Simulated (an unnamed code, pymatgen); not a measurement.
**Powder patterns of BaCr2H2 with pymatgen**

Aim: the powder lines of BaCr2H2, from the structure by a short script. The structure is made up (other elements in a known structure type) and was relaxed with DFT (PBE) in that symmetry; it need not be stable.

Library: pymatgen 2026.9.24; kinematic powder X-ray diffraction, neutral independent atoms without anomalous dispersion, Lorentz-polarisation factor of an unpolarised beam without monochromator. For the neutron runs: kinematic powder neutron diffraction, constant wavelength, bound coherent scattering lengths of natural elements, Lorentz factor 1/(sin² θ cos θ), nuclear scattering alone.

## Run 1: Mo Kα (mean) X-rays, λ = 0.71073 Å

File run.py:

```python
from pymatgen.analysis.diffraction.xrd import XRDCalculator
from pymatgen.core import Lattice, Structure

s = Structure.from_spacegroup(
    "P-3m1", Lattice.hexagonal(3.87824, 5.87627),
    ["Ba", "Cr", "H"],
    [[0, 0, 0],
     [2/3, 1/3, 0.52491],
     [2/3, 1/3, 0.80317]], tol=1e-3)
print(s.composition.formula, "|", len(s), "sites | density %.3f g/cm^3" % s.density)
calc = XRDCalculator(wavelength="MoKa")
pat = calc.get_pattern(s, two_theta_range=(1, 30))
from math import pi
print("  2theta        Q        d        I  hkl")
for tt, d, i, hkls in zip(pat.x, pat.d_hkls, pat.y, pat.hkls):
    if i >= 0.1:
        print(f"{tt:8.3f} {2 * pi / d:8.4f} {d:8.4f} {i:8.2f}  " + " ".join("(" + " ".join(map(str, h["hkl"])) + ")x%d" % h["multiplicity"] for h in hkls))
```

```console
$ python run.py
```

```text
Ba1 Cr2 H2 | 5 sites | density 5.279 g/cm^3
  2theta        Q        d        I  hkl
   6.934   1.0692   5.8763     1.19  (0 0 0 1)x2
  12.147   1.8707   3.3587    11.50  (1 0 -1 0)x6
  13.894   2.1385   2.9381    26.72  (0 0 0 2)x2
  14.000   2.1548   2.9160   100.00  (1 0 -1 1)x12
  18.495   2.8413   2.2114    10.35  (1 0 -1 2)x12
  20.905   3.2077   1.9588     0.22  (0 0 0 3)x2
  21.120   3.2402   1.9391    27.42  (2 -1 -1 0)x6
  22.254   3.4121   1.8414     0.74  (2 -1 -1 1)x12
  24.247   3.7134   1.6920    21.66  (1 0 -1 3)x12
  24.434   3.7415   1.6793     2.03  (2 0 -2 0)x6
  25.368   3.8823   1.6184    29.44  (2 -1 -1 2)x12
  25.428   3.8913   1.6147    18.85  (2 0 -2 1)x12
  27.997   4.2770   1.4691     3.23  (0 0 0 4)x2
  28.215   4.3095   1.4580     3.33  (2 0 -2 2)x12
  29.888   4.5595   1.3781     0.68  (2 -1 -1 3)x12
```

Run time: 1.4 s on 4 threads of Arm Neoverse V2 (shared host), peak memory 0.15 GiB.

15 lines are printed; the strongest is 101 at 14.00° (d = 2.916 Å).

## Run 2: neutrons of λ = 1.909 Å

run.py:

```python
from pymatgen.analysis.diffraction.neutron import NDCalculator
from pymatgen.core import Lattice, Structure

s = Structure.from_spacegroup(
    "P-3m1", Lattice.hexagonal(3.87824, 5.87627),
    ["Ba", "Cr", "H"],
    [[0, 0, 0],
     [2/3, 1/3, 0.52491],
     [2/3, 1/3, 0.80317]], tol=1e-3)
print(s.composition.formula, "|", len(s), "sites | density %.3f g/cm^3" % s.density)
calc = NDCalculator(wavelength=1.909)
pat = calc.get_pattern(s, two_theta_range=(10, 90))
print("two_theta,d_spacing,intensity,reflections")
for tt, d, i, hkls in zip(pat.x, pat.d_hkls, pat.y, pat.hkls):
    if i < 2:
        continue
    print(f"{tt:.3f},{d:.4f},{i:.2f}," + " ".join("(" + " ".join(map(str, h["hkl"])) + ")x%d" % h["multiplicity"] for h in hkls))
```

```console
$ python run.py
```

```text
Ba1 Cr2 H2 | 5 sites | density 5.279 g/cm^3
two_theta,d_spacing,intensity,reflections
18.696,5.8763,10.87,(0 0 0 1)x2
33.021,3.3587,14.10,(1 0 -1 0)x6
37.915,2.9381,43.43,(0 0 0 2)x2
38.214,2.9160,100.00,(1 0 -1 1)x12
51.142,2.2114,18.04,(1 0 -1 2)x12
58.975,1.9391,4.57,(2 -1 -1 0)x6
62.442,1.8414,7.39,(2 -1 -1 1)x12
68.682,1.6920,20.73,(1 0 -1 3)x12
69.275,1.6793,4.11,(2 0 -2 0)x6
72.282,1.6184,92.59,(2 -1 -1 2)x12
72.475,1.6147,35.92,(2 0 -2 1)x12
81.043,1.4691,3.60,(0 0 0 4)x2
81.790,1.4580,9.36,(2 0 -2 2)x12
87.679,1.3781,5.63,(2 -1 -1 3)x12
```

Time and hardware: 1.3 s on 4 threads of Arm Neoverse V2, on a shared host, peak memory 0.15 GiB.

14 lines are printed; the strongest is 101 at 38.21° (d = 2.916 Å).

**Reading.** The cell of run 1 is trigonal, P-3m1. In the true structure no condition holds for general hkl: the lattice is primitive. The space group sets no further condition on zones or rows. Absences alone leave P3, P-3, P312, P321, P3m1, P31m, P-31m, P-3m1, P6, P-6, P6/m, P622, P6mm, P-6m2, P-62m and P6/mmm; intensities must choose among them. pymatgen writes hexagonal indices with four numbers and prints one member of each family of equal d, which need not be the member that the centring allows; its multiplicities count absent members too.

[Logs are printed without paths, hosts, clocks, repeated set-up lines and the standing remarks that a program may print on its own settings, such as how far it seeks lower states.]

[A formula made up here can match a known compound.]
